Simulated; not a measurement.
## Offsets and T(E) for ZrS2/MgBr2

Is the second crystal in ZrS2/MgBr2 a barrier for electrons, for holes, or both? The lead is ZrS2 1T layers and the layer set into it MgBr2 1T layers, on a common net of side 3.75 Å (+2.2 % and -2.1 % against typed lattice constants near PBE's). Layer spacings come from each crystal relaxed along the normal on that net, and the joins take the mean spacing. The first steps treat the bulk crystals alone. r2SCAN has lattice constants of its own, so the true strain differs.

Calculated with an electronic-structure code; r2SCAN+D3(BJ) DFT, plane waves, PAW files, in the first sound run; inputs show where later runs differ.

## Step 1: Starting point

The structure is trigonal, space group P-3m1 (No. 164). Conventional cell: a = 3.750 Å, b = 3.750 Å, c = 5.830 Å, α = 90.00°, β = 90.00°, γ = 120.00°. Nearest to S lie 3 Zr at 2.61 Å. Zr has 6 S at 2.61 Å nearest. Farther neighbours and most contacts between anions are not listed.

## Step 2: Relaxing along the normal, strain 0.0218, crystal ZrS2 1T layers

The crystal is held to the common net and relaxed along the normal.

The input, input.yaml:

```yaml
crystal:
  lattice:
    - [3.75, 0.0, 0.0]
    - [-1.875, 3.2475952642, 0.0]
    - [0.0, 0.0, 5.83]
  atoms:
    - { symbol: S, position: [0.3333333333, 0.6666666667, 0.0] }
    - { symbol: Zr, position: [0.0, 0.0, 0.2487135506] }
    - { symbol: S, position: [0.6666666667, 0.3333333333, 0.4974271012] }
kpoints:
  mp_grid: { grid: [8, 8, 4] }
scf:
  occupations: { method: fixed }
  max_iter: 120
hamiltonian:
  xc: r2scan
  dispersion: d3bj
output: {}
relax:
  f_tol: 0.01
  max_steps: 40
  cell: { fix: [a, b, angles] }
```

Run with:

```sh
$ dft run input.yaml --threads 4 --pin off --max-ram 10240MiB --backend cpu --events-out ev --progress --plain --runs-dir out
```

Numbers of over 12 decimals in the logs are rounded to 6 here.

Output:

```text
Warning: the engine holds no damping parameters fitted to this dispersion correction and functional, so the run takes those fitted to r2scan beside the three-body term, which d3bj leaves out (hamiltonian.dispersion, under Limitations)
Engine: dft, x86_64-unknown-linux-gnu
Pseudopotentials: kind: paw
Pseudopotential: S, paw, valence charge 6, recommended cutoff 500 eV (meta_gga), S.paw
Pseudopotential: Zr, paw, valence charge 12, recommended cutoff 500 eV (meta_gga), Zr.paw
Functional definition: r2SCAN
  parameter k0 = 0.174
  parameter k1 = 0.065
  parameter a1 = 4.9479
  exchange = r2scan_x(k0 = k0, k1 = k1, a1 = a1)
  correlation = r2scan_c
Crystal: 3 atoms, lattice volume = 71.001 Å³
Basis set: ecut = 500 eV, 1797 PW (Γ), exchange–correlation on 120×120×180 points (64 copies of the dense FFT grid, shifted against one another)
Bands: 16, of which v1, the nominal top of the filled ones, is band 12 counted from 1 (11 counted from 0)
Symmetry: 12 space group operations
Space group: P-3m1 (ITA 164), of the structure as read, at distance tolerance 4.1e-5 Å
k-points: 35 of 256
Non-local potential: S, projectors of the file, l = 0: 2, l = 1: 2, l = 2: 2
Non-local potential: Zr, projectors of the file, l = 0: 3, l = 1: 2, l = 2: 2, l = 3: 2
PAW form: soft (Blöchl's): semilocal exchange-correlation on the pseudo side does not see the compensation charge
PAW frozen core: S, regenerated for the run's functional (the file was generated under x = pbe(κ = 0.804, μ = 0.219515), c = pbe(β = 0.066725))
PAW frozen core: Zr, regenerated for the run's functional (the file was generated under x = pbe(κ = 0.804, μ = 0.219515), c = pbe(β = 0.066725))
PAW one-centre angular grid: S, 302 points (default); XC on 160 Gauss nodes
PAW one-centre angular grid: Zr, 590 points (default); XC on 160 Gauss nodes
Initial density: superposition of atomic densities (neutral atoms: chi_scale 0, normalization atom), corrected by the library's trained network
Initial wavefunctions: pseudopotential atomic-orbital guess
Functional: x = r2scan, c = r2scan; τ floored in thin density (d = 2e-4 eV/Å³)
SCF iter   1: F=—  HF=-6012.461184 eV  |F-HF|=—  |Δ(HF+E_count)|=         —  Δρ=7.57e-3  dr2=8.24e-2  dr2_τ=3.19e-2  ethr=1.77e-3  ⟨swp⟩=5.0  Hψ=2769  notcnv=0  defer=64
preconditioner: auto → Resta (q_TF=auto, 2.277 Å⁻¹)  ε∞=5.6  [insulator: Δε(μ)=1.283 eV  Ē_g=8.217 eV  n_scr=22 (ndim 8)  ℏωp=17.6 eV  f_vac=0.016  ε∞_Penn≈5.6]
SCF iter   2: F=—  HF=-6012.475035 eV  |F-HF|=—  |Δ(HF+E_count)|=   1.39e-2  Δρ=3.51e-3  dr2=8.47e-3  dr2_τ=1.51e-3  ethr=3.44e-4  ⟨swp⟩=3.0  Hψ=1306  notcnv=0  defer=69
SCF iter   3: F=—  HF=-6012.474881 eV  |F-HF|=—  |Δ(HF+E_count)|=   1.54e-4  Δρ=1.26e-3  dr2=8.69e-4  dr2_τ=4.58e-5  ethr=3.53e-5  ⟨swp⟩=2.3  Hψ=862  notcnv=0  defer=69
SCF iter   4: F=—  HF=-6012.474988 eV  |F-HF|=—  |Δ(HF+E_count)|=   1.07e-4  Δρ=1.61e-4  dr2=2.42e-5  dr2_τ=2.15e-6  ethr=3.62e-6  ⟨swp⟩=2.6  Hψ=925  notcnv=0  defer=70
SCF iter   5: F=—  HF=-6012.475002 eV  |F-HF|=—  |Δ(HF+E_count)|=   1.38e-5  Δρ=3.85e-5  dr2=1.25e-6  dr2_τ=6.15e-8  ethr=1.01e-7  ⟨swp⟩=2.5  Hψ=909  notcnv=0
SCF iter   6: F=-6012.475002 eV  HF=-6012.475002 eV  |F-HF|=2.59e-8  |Δ(HF+E_count)|=   6.47e-7  Δρ=7.57e-6  dr2=7.18e-8  dr2_τ=5.20e-9  ethr=4.17e-10  ⟨swp⟩=5.0  Hψ=2167  notcnv=0
SCF 1 converged in 6 iterations: F = -6012.475002 eV  dr2 = 7.18e-8
  greatest PAW one-centre occupation: 0.988 electrons in one spin orbital (limit 2), on the Zr atom at site 1 (counted from 0), in its partial waves of l = 0
relax step   1: F+E_penalty+E_count = -6012.47500244 eV  Δ(F+E_penalty+E_count) = +0.000e0 eV  max|allowed force component| = 5.099e-1 eV/Å  Δτ_max = 0.0000 Å  P = -4.532 GPa  Ω = 71.001 Å³  fix = [a, b, alpha, beta, gamma]  reactions: a -5.222, b -5.222 GPa  (6 SCF iters, dr2 threshold 1.00e-7 eV, accepted)
Crystal: 3 atoms, lattice volume = 71.185 Å³
Initial density: handed on by an earlier stage of this run
Initial wavefunctions: those handed on with the density
iter 1 solved again at ethr=9.11e-5 eV; its pass at ethr=3.10e-3 eV (dr2=2.19e-2 eV) is discarded
SCF iter   1: F=—  HF=-6012.325416 eV  |F-HF|=—  |Δ(HF+E_count)|=         —  Δρ=4.66e-3  dr2=2.53e-2  dr2_τ=1.15e-1  ethr=9.11e-5  ⟨swp⟩=1.9  Hψ=2995  notcnv=0  defer=34
automatic band count: iteration 1 solves 15 bands in place of 16: the levels show a gap, and the empty bands left out lie too high to hold charge; the band table lists the bands solved (type scf.n_extra_bands for more)
preconditioner: auto → Resta (q_TF=auto, 2.276 Å⁻¹)  ε∞=6.3  [insulator: Δε(μ)=1.492 eV  Ē_g=7.667 eV  n_scr=22 (ndim 8)  ℏωp=17.6 eV  f_vac=0.035  ε∞_Penn≈6.3]
SCF iter   2: F=—  HF=-6012.424853 eV  |F-HF|=—  |Δ(HF+E_count)|=   9.94e-2  Δρ=2.33e-3  dr2=3.94e-3  dr2_τ=3.92e-4  ethr=9.11e-5  ⟨swp⟩=2.0  Hψ=879  notcnv=0  defer=31
SCF iter   3: F=—  HF=-6012.424678 eV  |F-HF|=—  |Δ(HF+E_count)|=   1.75e-4  Δρ=1.15e-3  dr2=1.09e-3  dr2_τ=4.19e-5  ethr=1.64e-5  ⟨swp⟩=2.0  Hψ=595  notcnv=0  defer=35
SCF iter   4: F=—  HF=-6012.424763 eV  |F-HF|=—  |Δ(HF+E_count)|=   8.49e-5  Δρ=2.24e-4  dr2=2.78e-5  dr2_τ=1.13e-6  ethr=4.55e-6  ⟨swp⟩=2.1  Hψ=868  notcnv=0  defer=35
SCF iter   5: F=—  HF=-6012.424791 eV  |F-HF|=—  |Δ(HF+E_count)|=   2.80e-5  Δρ=3.97e-5  dr2=1.92e-6  dr2_τ=1.30e-7  ethr=1.16e-7  ⟨swp⟩=2.1  Hψ=771  notcnv=0  defer=14
SCF iter   6: F=-6012.424793 eV  HF=-6012.424793 eV  |F-HF|=8.85e-8  |Δ(HF+E_count)|=   1.55e-6  Δρ=1.27e-5  dr2=2.47e-7  dr2_τ=8.55e-9  ethr=1.25e-9  ⟨swp⟩=5.0  Hψ=2134  notcnv=0
SCF 2 converged in 6 iterations: F = -6012.424793 eV  dr2 = 2.47e-7
  greatest PAW one-centre occupation: 0.988 electrons in one spin orbital (limit 2), on the Zr atom at site 1 (counted from 0), in its partial waves of l = 1
relax step   2: F+E_penalty+E_count = -6012.42479267 eV  Δ(F+E_penalty+E_count) = +5.021e-2 eV  max|allowed force component| = 9.270e-1 eV/Å  Δτ_max = 0.1274 Å  P = +1.902 GPa  Ω = 71.185 Å³  energy of the carried Pulay correction = -4.122e-5 eV  fix = [a, b, alpha, beta, gamma]  (6 SCF iters, dr2 threshold 3.00e-7 eV, rejected (line search))
Crystal: 3 atoms, lattice volume = 70.453 Å³
Basis set: ecut = 500 eV, 1785 PW (Γ), exchange–correlation on 120×120×180 points (64 copies of the dense FFT grid, shifted against one another)
iter 1 solved again at ethr=3.64e-5 eV; its pass at ethr=3.10e-3 eV (dr2=8.75e-3 eV) is discarded
SCF iter   1: F=—  HF=-6012.535143 eV  |F-HF|=—  |Δ(HF+E_count)|=         —  Δρ=3.23e-3  dr2=8.67e-3  dr2_τ=6.07e-2  ethr=3.64e-5  ⟨swp⟩=1.9  Hψ=3060  notcnv=0  defer=35
automatic band count: iteration 1 solves 15 bands in place of 16: the levels show a gap, and the empty bands left out lie too high to hold charge; the band table lists the bands solved (type scf.n_extra_bands for more)
preconditioner: auto → Resta (q_TF=auto, 2.280 Å⁻¹)  ε∞=6.4  [insulator: Δε(μ)=1.264 eV  Ē_g=7.615 eV  n_scr=22 (ndim 8)  ℏωp=17.7 eV  f_vac=0.014  ε∞_Penn≈6.4]
SCF iter   2: F=—  HF=-6012.498495 eV  |F-HF|=—  |Δ(HF+E_count)|=   3.66e-2  Δρ=1.63e-3  dr2=1.63e-3  dr2_τ=1.09e-4  ethr=3.61e-5  ⟨swp⟩=2.1  Hψ=879  notcnv=0  defer=34
SCF iter   3: F=—  HF=-6012.498612 eV  |F-HF|=—  |Δ(HF+E_count)|=   1.17e-4  Δρ=6.28e-4  dr2=3.26e-4  dr2_τ=2.76e-5  ethr=6.79e-6  ⟨swp⟩=2.9  Hψ=877  notcnv=0  defer=35
SCF iter   4: F=—  HF=-6012.498653 eV  |F-HF|=—  |Δ(HF+E_count)|=   4.10e-5  Δρ=1.52e-4  dr2=1.58e-5  dr2_τ=6.18e-7  ethr=1.36e-6  ⟨swp⟩=2.8  Hψ=929  notcnv=0  defer=35
SCF iter   5: F=—  HF=-6012.498664 eV  |F-HF|=—  |Δ(HF+E_count)|=   1.11e-5  Δρ=2.82e-5  dr2=7.30e-7  dr2_τ=4.20e-8  ethr=6.58e-8  ⟨swp⟩=2.0  Hψ=805  notcnv=0
SCF iter   6: F=—  HF=-6012.498664 eV  |F-HF|=—  |Δ(HF+E_count)|=   8.27e-8  Δρ=6.43e-6  dr2=3.98e-8  dr2_τ=2.52e-9  ethr=3.04e-9  ⟨swp⟩=2.0  Hψ=774  notcnv=0
SCF iter   7: F=—  HF=-6012.498664 eV  |F-HF|=—  |Δ(HF+E_count)|=   2.54e-8  Δρ=1.69e-6  dr2=2.08e-9  dr2_τ=8.21e-11  ethr=1.66e-10  ⟨swp⟩=2.1  Hψ=754  notcnv=0
SCF iter   8: F=—  HF=-6012.498664 eV  |F-HF|=—  |Δ(HF+E_count)|=   2.62e-9  Δρ=2.74e-7  dr2=1.22e-10  dr2_τ=3.50e-12  ethr=8.67e-12  ⟨swp⟩=2.0  Hψ=805  notcnv=0
SCF iter   9: F=-6012.498664 eV  HF=-6012.498664 eV  |F-HF|=4.55e-12  |Δ(HF+E_count)|=  4.73e-11  Δρ=6.66e-8  dr2=2.41e-12  dr2_τ=3.58e-13  ethr=1.00e-12  ⟨swp⟩=6.9  Hψ=2625  notcnv=0
SCF 3 converged in 9 iterations: F = -6012.498664 eV  dr2 = 2.41e-12
relax step   3: F+E_penalty+E_count = -6012.49866385 eV  Δ(F+E_penalty+E_count) = -2.366e-2 eV  max|allowed force component| = 1.138e-2 eV/Å  Δτ_max = 0.0346 Å  P = -2.267 GPa  Ω = 70.453 Å³  energy of the carried Pulay correction = +1.233e-4 eV  fix = [a, b, alpha, beta, gamma]  reactions: a -3.370, b -3.370 GPa  (9 SCF iters, accepted)
[...]
relax step   4: F+E_penalty+E_count = -6012.49867391 eV  Δ(F+E_penalty+E_count) = -1.006e-5 eV  max|allowed force component| = 3.576e-5 eV/Å  Δτ_max = 0.0011 Å  P = -2.217 GPa  Ω = 70.459 Å³  energy of the carried Pulay correction = +1.220e-4 eV  fix = [a, b, alpha, beta, gamma]  reactions: a -3.327, b -3.327 GPa  (4 SCF iters, dr2 threshold 8.82e-9 eV, accepted)
Initial wavefunctions: pseudopotential atomic-orbital guess (no wavefunctions were taken with the density)
iter 1 solved again at ethr=8.71e-8 eV; its pass at ethr=3.10e-3 eV (dr2=2.09e-5 eV) is discarded
SCF iter   1: F=—  HF=-6012.498551 eV  |F-HF|=—  |Δ(HF+E_count)|=         —  Δρ=1.65e-5  dr2=2.14e-8  dr2_τ=1.88e-7  ethr=8.71e-8  ⟨swp⟩=3.2  Hψ=4408  notcnv=0  defer=70
preconditioner: auto → Resta (q_TF=auto, 2.280 Å⁻¹)  ε∞=5.7  [insulator: Δε(μ)=1.274 eV  Ē_g=8.168 eV  n_scr=22 (ndim 8)  ℏωp=17.7 eV  f_vac=0.017  ε∞_Penn≈5.7]
SCF iter   2: F=—  HF=-6012.498552 eV  |F-HF|=—  |Δ(HF+E_count)|=   1.36e-6  Δρ=8.39e-6  dr2=5.83e-9  dr2_τ=9.32e-9  ethr=8.90e-11  ⟨swp⟩=2.2  Hψ=990  notcnv=0  defer=11
SCF iter   3: F=—  HF=-6012.498552 eV  |F-HF|=—  |Δ(HF+E_count)|=   1.52e-8  Δρ=9.80e-7  dr2=9.74e-10  dr2_τ=1.59e-10  ethr=2.43e-11  ⟨swp⟩=2.0  Hψ=973  notcnv=0  defer=11
SCF iter   4: F=—  HF=-6012.498552 eV  |F-HF|=—  |Δ(HF+E_count)|=  5.64e-11  Δρ=3.13e-7  dr2=9.15e-11  dr2_τ=5.56e-12  ethr=4.06e-12  ⟨swp⟩=2.5  Hψ=727  notcnv=0  defer=11
SCF iter   5: F=-6012.498552 eV  HF=-6012.498552 eV  |F-HF|=3.64e-12  |Δ(HF+E_count)|=  3.55e-11  Δρ=1.21e-7  dr2=6.20e-12  dr2_τ=1.30e-12  ethr=1.00e-12  ⟨swp⟩=6.1  Hψ=2625  notcnv=0
SCF 5 converged in 5 iterations: F = -6012.498552 eV  dr2 = 6.20e-12
relax step   5: F+E_penalty+E_count = -6012.49855213 eV  Δ(F+E_penalty+E_count) = +1.218e-4 eV  max|allowed force component| = 4.073e-5 eV/Å  Δτ_max = 0.0000 Å  P = -2.218 GPa  Ω = 70.459 Å³  fix = [a, b, alpha, beta, gamma]  reactions: a -3.327, b -3.327 GPa  stress off target by 4.77e-4 GPa on what of the cell is left free  SCF on the basis re-selected at this cell (its energy is not comparable with the rows above)  (5 SCF iters)
basis re-selected at this cell: Δ(F+E_penalty+E_count) = +1.218e-4 eV, ΔP = -0.001 GPa vs the last step (what re-selecting the basis moved, of the pressure what is left beyond the Pulay correction that the steps carried, after the strain that the cell walked since its last selection, with what the two solves' SCF thresholds leave and, on support functions, any second-order correction that the steps lacked; it is no m [...]
SCF converged after 5 iterations
Free energy (F): -6012.498552 eV
Harris-Foulkes:  -6012.498552 eV  (|F-HF|=3.64e-12)
Internal energy: -6012.498552 eV  (E = F + TS)
E sigma→0 (E₀):  -6012.498552 eV
Fermi energy:    6.611313 eV
--- Per-component energies (eV) ---
  E_band       = -191.732633
  E_kinetic    = 544.084445
  E_local      = -1304.616258  (includes V_loc(G=0)·N_el)
  E_nonlocal   = 133.417476
  E_hartree    = 452.195202
  E_xc         = -339.845093
  E_vxc        = -400.539797  (∫ρ·V_xc dr)
  E_paw        = -4188.907692  (= ΣΔE_a)
  E_vpaw       = -89.633667  (= ΣTr[D̂ρ^β])
  E_aug_tail   = 0.000011  (compensation charges beyond the density's cutoff)
  E_vtau       = 21.164774  (kinetic-family band-sum trace: ∫τ·v_τ [+ j·A + Jᵃ·Aᵃ] dr)
  E_ewald      = -1307.961798
  E_disp       = -0.480569  (pairwise vdW)
  E_core_change = -0.384275  (= ΣΔE_core)
  E_smearing   = -0.000000  (= −TS)
  E_closure    = -0.000000  (closes the sum)
  Σ components = -6012.498552   (vs F -6012.498552, Δ=0.00e0)
--- Forces (eV/Å), atoms counted from 1 ---
  atom   1  S     -0.00000000     0.00000000    -0.00004073
  atom   2  Zr     0.00000000    -0.00000000     0.00000000
  atom   3  S      0.00000000    -0.00000000     0.00004073
  max |Σ_I F_I| component: 2.78e-17 eV/Å
--- Stress (GPa, compression-positive) ---
       -3.327184       0.000000       0.000000
        0.000000      -3.327184       0.000000
        0.000000       0.000000      -0.000477
  P = ⅓ Tr σ = -2.2183 GPa (-22.183 kbar)
--- Relaxed structure (4 steps of the walk, 3 accepted, 1 SCFs on fresh bases) ---
  F+E_penalty+E_count = -6012.49855213 eV   max|allowed force component| = 4.073e-5 eV/Å   (the final SCF, on the basis selected at the relaxed cell)
  cell:  # Å, volume = 70.4586 Å³
    - [3.750000, 0, 0]
    - [-1.875000, 3.247595, 0]
    - [0, 0, 5.785498]
  atoms:
    - { symbol: S, position: [0.333333, 0.666667, 0.00612367] }
    - { symbol: Zr, position: [0, 0, 0.2487135506] }
    - { symbol: S, position: [0.666667, 0.333333, 0.491303] }
```

Wall time 6 s (4 threads of Intel Xeon Platinum 8488C (Sapphire Rapids), shared host); peak memory 0.65 GiB.

The steps of the relaxation:

| step | energy less that of the first step (eV) | largest force component (eV/Å) | pressure (GPa) | volume (Å³) |
| --- | --- | --- | --- | --- |
| 1 | 0.0000 | 0.5099 | -4.53 | 71.00 |
| 2 | 0.0502 | 0.9270 | 1.90 | 71.18 |
| 3 | -0.0237 | 0.0114 | -2.27 | 70.45 |
| 4 | -0.0237 | 0.0000 | -2.22 | 70.46 |
| 5* | -0.0235 | 0.0000 | -2.22 | 70.46 |

Relaxation steps marked * repeat the geometry before them on a plane-wave basis chosen anew for their cell, so energy and pressure can jump there. Relaxation step 2 was tried and not accepted.

The run keeps the 12 symmetry operations that it works with, so distortions that break them were not tested.

| conventional cell, symmetrised | before | after | change |
| --- | --- | --- | --- |
| a (Å) | 3.750 | 3.750 | +0.0 % |
| b (Å) | 3.750 | 3.750 | +0.0 % |
| c (Å) | 5.830 | 5.785 | -0.8 % |
| volume (Å³/atom) | 23.67 | 23.49 | -0.8 % |

The atoms that moved most (Å, as changes of fractional coordinates times the final cell):

| atom | dx | dy | dz | length |
| --- | --- | --- | --- | --- |
| S3 | 0.000 | 0.000 | -0.035 | 0.035 |
| S1 | 0.000 | 0.000 | 0.035 | 0.035 |

Final coordinates:

```xyz
3
Lattice="3.7500 0.0000 0.0000 -1.8750 3.2476 0.0000 0.0000 0.0000 5.7855" Properties=species:S:1:pos:R:3 pbc="T T T"
S     0.0000    2.1651    0.0354
Zr    0.0000    0.0000    1.4389
S     1.8750    1.0825    2.8424
```

This step gave:

| Quantity | Value |
| --- | --- |
| free energy | -6012.4986 eV |
| Fermi energy | 6.611 eV |
| pressure | -2.218 GPa |

The relaxation ends with a largest force component of 4.1e-5 eV/Å.

## Step 3: Band edges, strain 0.0218, crystal ZrS2 1T layers

This step: r2SCAN DFT, plane waves, PAW files.

The band edges of this cell are searched, off the mesh as well.

The input, input.yaml:

```yaml
crystal:
  lattice:
    - [3.75, 0.0, 0.0]
    - [-1.875, 3.2475952642, 0.0]
    - [0.0, 0.0, 5.7854975252]
  atoms:
    - { symbol: S, position: [0.3333333333, 0.6666666667, 0.0061236689] }
    - { symbol: Zr, position: [0.0, 0.0, 0.2487135506] }
    - { symbol: S, position: [0.6666666667, 0.3333333333, 0.4913034323] }
kpoints:
  mp_grid: { grid: [8, 8, 4] }
  band_path: { path: [VBM, CBM], npoints: 24 }
scf:
  occupations: { method: fixed }
  max_iter: 120
hamiltonian:
  xc: r2scan
output:
  eigenvalues: true
checkpoint:
  write: ZrS2.run
  compress: false
  write_wavefunctions: false
```

Output:

```text
[...]
Crystal: 3 atoms, lattice volume = 70.459 Å³
Basis set: ecut = 500 eV, 1785 PW (Γ), exchange–correlation on 120×120×180 points (64 copies of the dense FFT grid, shifted against one another)
Bands: 16, of which v1, the nominal top of the filled ones, is band 12 counted from 1 (11 counted from 0)
Symmetry: 12 space group operations
[...]
k-points: 35 of 256
[...]
SCF iter   1: F=—  HF=-6011.999841 eV  |F-HF|=—  |Δ(HF+E_count)|=         —  Δρ=7.44e-3  dr2=7.46e-2  dr2_τ=3.36e-2  ethr=1.77e-3  ⟨swp⟩=5.0  Hψ=2780  notcnv=0  defer=68
[...]
SCF iter   6: F=-6012.017983 eV  HF=-6012.017983 eV  |F-HF|=2.07e-9  |Δ(HF+E_count)|=   6.13e-7  Δρ=5.85e-6  dr2=3.57e-8  dr2_τ=2.43e-9  ethr=4.17e-10  ⟨swp⟩=5.1  Hψ=2137  notcnv=0
SCF 1 converged in 6 iterations: F = -6012.017983 eV  dr2 = 3.57e-8
[...]
NSCF: frozen V_eff on 34 k-points
[...]
SCF converged after 6 iterations
Free energy (F): -6012.017983 eV
[...]
Internal energy: -6012.017983 eV  (E = F + TS)
E sigma→0 (E₀):  -6012.017983 eV
Fermi energy:    6.611398 eV
[...]
--- Band table (eV; the first three rows and the last of 35) ---
  k-point 0: bands = [... 8 lower, 3.4026, 6.2380, 6.2380, 6.6114, 8.2669, 8.2669, 9.3299, 11.6991]
  k-point 1: bands = [... 8 lower, 3.4247, 5.7912, 6.1623, 6.1623, 8.2462, 8.2462, 9.4931, 11.8992]
  k-point 2: bands = [... 8 lower, 3.4476, 4.8023, 6.0884, 6.0884, 8.2247, 8.2247, 9.5725, 12.1165]
  k-point 34: bands = [... 8 lower, 3.7116, 4.2628, 4.7028, 5.0516, 8.7822, 9.6471, 9.8042, 11.7990]
```

The job ended after 4 s (4 threads; peak memory 0.57 GiB; 11 s of CPU time).

Numbers from this step:

- free energy: -6012.0180 eV
- gap on the k-mesh: 1.274 eV
- gap on path: 1.271 eV, by band count; negative where bands overlap
- edge places on path: 0, 1.120 1/A along the path

Electronic bands along the path, in eV, zero at the Fermi level (highest filled level under fixed occupations); v1 is the highest filled band, c1 the lowest empty one:

| point | v4 | v3 | v2 | v1 | c1 | c2 | c3 | c4 |
| --- | --- | --- | --- | --- | --- | --- | --- | --- |
| VBM | -3.19 | -0.60 | -0.48 | 0.00 | 1.72 | 1.76 | 2.74 | 4.93 |
| halfway | -2.88 | -2.37 | -1.42 | -0.80 | 1.66 | 2.73 | 3.22 | 4.88 |
| CBM | -2.92 | -2.27 | -1.30 | -0.84 | 1.27 | 3.22 | 3.43 | 5.31 |

The electronic bands as a text plot (rows in eV, shown from -4.6 to 4.6 only; labels by their first letter):

```
    4.5 |                  ++
    4.1 |
    3.7 |
    3.3 |                      ++++++++++++++++++++++++++++++++++
    2.9 |++++++++++++++++++++++     ++++++++++++
    2.5 |                    +++++++
    2.1 |           +++++++++
    1.7 |++++++++++++++++++++++++++++++++++
    1.4 |                                  ++++++++++++++++++++++
    1.0 |
    0.6 |
    0.2 |
   -0.2 |********************
   -0.6 |*************       *******
   -1.0 |      **************       *******            **********
   -1.3 |             *****  ************************************
   -1.7 |                  ****
   -2.1 |                      *****       **********************
   -2.5 |                           *******
   -2.9 |               *****************************************
   -3.3 |********************************************************
   -3.7 |                      ************
   -4.0 |           ***********            *********
   -4.4 |***********                                *************
         V                                                      C
```

The searched edges give 1.27 eV, against 1.27 eV on the mesh.

(Part 1 of 4 ends here.)

[Logs are printed without paths, hosts, clocks, repeated set-up lines and the standing remarks that a program may print on its own settings, such as how far it seeks lower states.]

[Hosts, paths, dates, database ids (printed as entryN), source tags and the programs' standing remarks are cut or masked in the printed files.]
